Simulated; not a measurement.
# What went wrong? liquid propylene carbonate at 300 K (117 atoms)

Program: an electronic-structure code. The cell: 36 C, 27 O and 54 H.

File input.yaml:

```yaml
crystal:
  lattice:
    - [10.83035, 0.0, 0.0]
    - [0.0, 10.83035, 0.0]
    - [0.0, 0.0, 10.83035]
  atoms:
    - { symbol: C, position: [0.06691, 0.40967, 0.26763] }
    - { symbol: C, position: [0.95136, 0.3593, 0.20287] }
    - { symbol: C, position: [0.85598, 0.32672, 0.29574] }
    - { symbol: O, position: [0.80875, 0.44746, 0.33121] }
    - { symbol: C, position: [0.82854, 0.51548, 0.22685] }
    - { symbol: O, position: [0.79008, 0.61961, 0.22322] }
    - { symbol: O, position: [0.89139, 0.45783, 0.14133] }
    - { symbol: H, position: [0.04829, 0.49397, 0.31487] }
    - { symbol: H, position: [0.13227, 0.43613, 0.20123] }
    - { symbol: H, position: [0.10363, 0.33818, 0.32671] }
    - { symbol: H, position: [0.96567, 0.285, 0.13561] }
    - { symbol: H, position: [0.89818, 0.29058, 0.37947] }
    - { symbol: H, position: [0.77232, 0.27138, 0.26889] }
    - { symbol: C, position: [0.35236, 0.07778, 0.10022] }
    - { symbol: C, position: [0.31306, 0.21264, 0.0936] }
    - { symbol: C, position: [0.40053, 0.29455, 0.1683] }
    - { symbol: O, position: [0.43143, 0.3901, 0.08975] }
    - { symbol: C, position: [0.40034, 0.351, 0.97281] }
    [... 93 atom lines left out ...]
    - { symbol: H, position: [0.55275, 0.86471, 0.58597] }
    - { symbol: H, position: [0.68105, 0.88618, 0.68556] }
    - { symbol: H, position: [0.7037, 0.87488, 0.52749] }
    - { symbol: H, position: [0.58176, 0.08047, 0.66606] }
    - { symbol: H, position: [0.79414, 0.06401, 0.49254] }
    - { symbol: H, position: [0.79927, 0.11804, 0.65129] }
kpoints:
  mp_grid: { grid: [1, 1, 1] }
hamiltonian:
  xc: pbe
  dispersion: d3bj
  hubbard: { sites: [{ species: C, l: p, u_eff: -5.0 }] }
scf:
  occupations: { method: fixed }
  max_iter: 80
output:
  forces: true
```

Started as:

```
$ dft run input.yaml --threads 4 --pin off --max-ram 8192MiB --backend cpu --events-out ev --progress --plain --runs-dir out
```

Numbers of over 12 decimals in the logs are rounded to 6 here.

The program printed:

```text
C: projections on atomic orbitals take those of the free atom [He] 2s2 2p2, of charge +0.00 (hamiltonian.pseudopotentials.projection_atoms); the dataset's partial waves leave at most 3.7e-9 of an orbital's norm unspanned inside its sphere
O: projections on atomic orbitals take those of the free atom [He] 2s2 2p4, of charge +0.00 (hamiltonian.pseudopotentials.projection_atoms); the dataset's partial waves leave at most 1.9e-8 of an orbital's norm unspanned inside its sphere
H: projections on atomic orbitals take those of the free atom 1s1, of charge +0.00 (hamiltonian.pseudopotentials.projection_atoms); the dataset's partial waves leave at most 1.2e-11 of an orbital's norm unspanned inside its sphere
Engine: dft, aarch64-unknown-linux-gnu
Pseudopotentials: kind: paw
Pseudopotential: C, paw, valence charge 4, recommended cutoff 420 eV (normal), C.paw
Pseudopotential: O, paw, valence charge 6, recommended cutoff 420 eV (normal), O.paw
Pseudopotential: H, paw, valence charge 1, recommended cutoff 420 eV (normal), H.paw
[... 5 lines on functional and potentials left out ...]
Crystal: 117 atoms, lattice volume = 1270.362 Å³
Basis set: ecut = 420 eV, 24837 PW (Γ), exchange–correlation on 150×150×150 points (8 copies of the dense FFT grid, shifted against one another)
Bands: 297, of which v1, the nominal top of the filled ones, is band 180 counted from 1 (179 counted from 0)
Symmetry: 1 space group operations
Space group: P1 (ITA 1), of the structure as read, at distance tolerance 1.1e-4 Å
k-points: 1
[... 7 lines on functional and potentials left out ...]
Initial density: superposition of atomic densities (chi_scale 0.1, normalization cell, long waves of neutral atoms under a Hubbard term (reshape's long-wave potential 0.94 eV rms, cloud 1.42 Å wide))
Initial wavefunctions: pseudopotential atomic-orbital guess
Functional: x = pbe(κ = 0.804, μ = 0.219515), c = pbe(β = 0.066725)
SCF iter   1: F=—  HF=-25417.706756 eV  |F-HF|=—  |Δ(HF+E_count)|=         —  Δρ=1.17e-1  dr2=1.86e2  ethr=3.10e-3  ⟨swp⟩=5.0  Hψ=932  notcnv=0  defer=113
preconditioner: auto → Resta (q_TF=auto, 2.211 Å⁻¹)  ε∞=2.3  [insulator: Δε(μ)=5.708 eV  Ē_g=16.818 eV  n_scr=250 (ndim 8)  ℏωp=19.3 eV  f_vac=0.140  ε∞_Penn≈2.3]
SCF iter   2: F=—  HF=-25346.610501 eV  |F-HF|=—  |Δ(HF+E_count)|=    7.11e1  Δρ=5.48e-2  dr2=2.45e1  ethr=3.10e-3  ⟨swp⟩=3.0  Hψ=556  notcnv=0  defer=114
SCF iter   3: F=—  HF=-25337.502940 eV  |F-HF|=—  |Δ(HF+E_count)|=    9.11e0  Δρ=2.47e-2  dr2=6.85e0  ethr=3.10e-3  ⟨swp⟩=2.0  Hψ=480  notcnv=0  defer=113
SCF iter   4: F=—  HF=-25336.019931 eV  |F-HF|=—  |Δ(HF+E_count)|=    1.48e0  Δρ=1.30e-2  dr2=1.71e0  ethr=1.90e-3  ⟨swp⟩=3.0  Hψ=473  notcnv=0  defer=114
SCF iter   5: F=—  HF=-25335.704855 eV  |F-HF|=—  |Δ(HF+E_count)|=   3.15e-1  Δρ=2.26e-3  dr2=6.30e-2  ethr=4.74e-4  ⟨swp⟩=3.0  Hψ=350  notcnv=0  defer=115
SCF iter   6: F=—  HF=-25335.740403 eV  |F-HF|=—  |Δ(HF+E_count)|=   3.55e-2  Δρ=1.45e-3  dr2=2.23e-2  ethr=1.75e-5  ⟨swp⟩=3.0  Hψ=466  notcnv=0  defer=115
SCF iter   7: F=—  HF=-25335.743236 eV  |F-HF|=—  |Δ(HF+E_count)|=   2.83e-3  Δρ=4.44e-4  dr2=2.51e-3  ethr=6.20e-6  ⟨swp⟩=3.0  Hψ=361  notcnv=0  defer=115
SCF iter   8: F=—  HF=-25335.743809 eV  |F-HF|=—  |Δ(HF+E_count)|=   5.73e-4  Δρ=2.04e-4  dr2=5.17e-4  ethr=6.98e-7  ⟨swp⟩=2.0  Hψ=348  notcnv=0  defer=115
SCF iter   9: F=—  HF=-25335.743732 eV  |F-HF|=—  |Δ(HF+E_count)|=   7.79e-5  Δρ=6.08e-5  dr2=5.06e-5  ethr=1.44e-7  ⟨swp⟩=2.0  Hψ=359  notcnv=0  defer=115
SCF iter  10: F=—  HF=-25335.741905 eV  |F-HF|=—  |Δ(HF+E_count)|=   1.83e-3  Δρ=2.63e-5  dr2=9.26e-6  ethr=1.41e-8  ⟨swp⟩=2.0  Hψ=452  notcnv=0  defer=115
SCF iter  11: F=—  HF=-25335.741898 eV  |F-HF|=—  |Δ(HF+E_count)|=   6.60e-6  Δρ=1.53e-5  dr2=2.83e-6  ethr=2.57e-9  ⟨swp⟩=2.0  Hψ=354  notcnv=0  defer=115
SCF iter  12: F=—  HF=-25335.741897 eV  |F-HF|=—  |Δ(HF+E_count)|=   1.40e-6  Δρ=6.36e-6  dr2=4.93e-7  ethr=7.85e-10  ⟨swp⟩=2.0  Hψ=354  notcnv=0  defer=115
SCF iter  13: F=-25335.741897 eV  HF=-25335.741897 eV  |F-HF|=3.42e-8  |Δ(HF+E_count)|=   2.06e-7  Δρ=2.14e-6  dr2=5.44e-8  ethr=2.78e-11  ⟨swp⟩=4.0  Hψ=823  notcnv=0
SCF 1 converged in 13 iterations: F = -25335.741897 eV  dr2 = 5.44e-8
[...]
SCF converged after 13 iterations
Free energy (F): -25335.741897 eV
Harris-Foulkes:  -25335.741897 eV  (|F-HF|=3.42e-8)
Internal energy: -25335.741897 eV  (E = F + TS)
E sigma→0 (E₀):  -25335.741897 eV
Fermi energy:    -1.263266 eV
--- Per-component energies (eV) ---
  E_band       = -3088.116154
  E_kinetic    = 8766.534858
  E_local      = -31902.091354  (includes V_loc(G=0)·N_el)
  E_nonlocal   = 2368.628264
  E_hartree    = 12106.291871
  E_xc         = -4190.994105
  E_vxc        = -5286.696644  (∫ρ·V_xc dr)
  E_hubbard    = -131.364669  (on-site DFT+U / exact-exchange correction)
  E_vhub       = 4.279979  (the Hubbard potential's part of the band-sum identity)
  E_paw        = -7877.929783  (= ΣΔE_a)
  E_vpaw       = -1251.345372  (= ΣTr[D̂ρ^β])
  E_aug_tail   = -0.008366  (compensation charges beyond the density's cutoff)
  E_ewald      = -4468.976044
  E_disp       = -5.832568  (pairwise vdW)
  E_smearing   = -0.000000  (= −TS)
  E_closure    = -0.000000  (closes the sum)
  Σ components = -25335.741897   (vs F -25335.741897, Δ=0.00e0)
--- Forces (eV/Å), atoms counted from 1 ---
  atom   1  C     -0.97503579    -1.26420185    -0.63924420
  atom   2  C      0.60370962    -0.79846067    -0.03239785
  atom   3  C     -1.22081482    -0.69806748     1.86757578
  atom   4  O      0.48104527    -0.54595472    -1.09249740
  atom   5  C     -1.50265564     1.79455776     1.87450878
  atom   6  O     -0.06094747     0.84547334    -0.76707857
  atom   7  O      0.33720742     0.39899437    -1.45535774
  atom   8  H     -0.52892701     0.76376412     1.02112863
  atom   9  H      1.47776634     0.19743648    -1.39851416
  atom  10  H      0.36394440    -0.22146353     0.41941092
  atom  11  H      0.35428935     0.08380973     0.10714027
  atom  12  H     -0.01414803    -0.54945280     0.16825297
  atom  13  H      0.89338650     0.10003771    -0.24381455
  atom  14  C     -0.59415332     0.12823909     3.23924541
[...]
atom 116  H      0.07850598     0.84992673     0.10109544
  atom 117  H     -0.19296042     0.81957529    -0.36323501
  max |Σ_I F_I| component: 1.18e-4 eV/Å
Occupation matrices written to <dir>
```

The job ended after 11 s (4 threads of Arm Neoverse V2, shared host; peak memory 1.3 GiB; 43 s of CPU time).

Against a sound run (Kohn-Sham DFT, PBE+D3(BJ), PAW (set soft_2), plane waves):

- r.m.s. difference of force components: 91.48 meV/Å
- longest difference of force vectors: 289 meV/Å
- force difference over r.m.s. force: 8.268 %

**Question.** What is wrong with this input, and how is it mended?

A negative U: hamiltonian.hubbard.sites = [{"species": "C", "l": "p", "u_eff": -5.0}].

The fix is to take out hamiltonian.hubbard.sites.

The run converged all the same, so the exit status doesn't show the fault.

[Logs are printed without paths, hosts, clocks, repeated set-up lines and the standing remarks that a program may print on its own settings, such as how far it seeks lower states.]

[Hosts, paths, dates, database ids (printed as entryN), source tags and the programs' standing remarks are cut or masked in the printed files.]
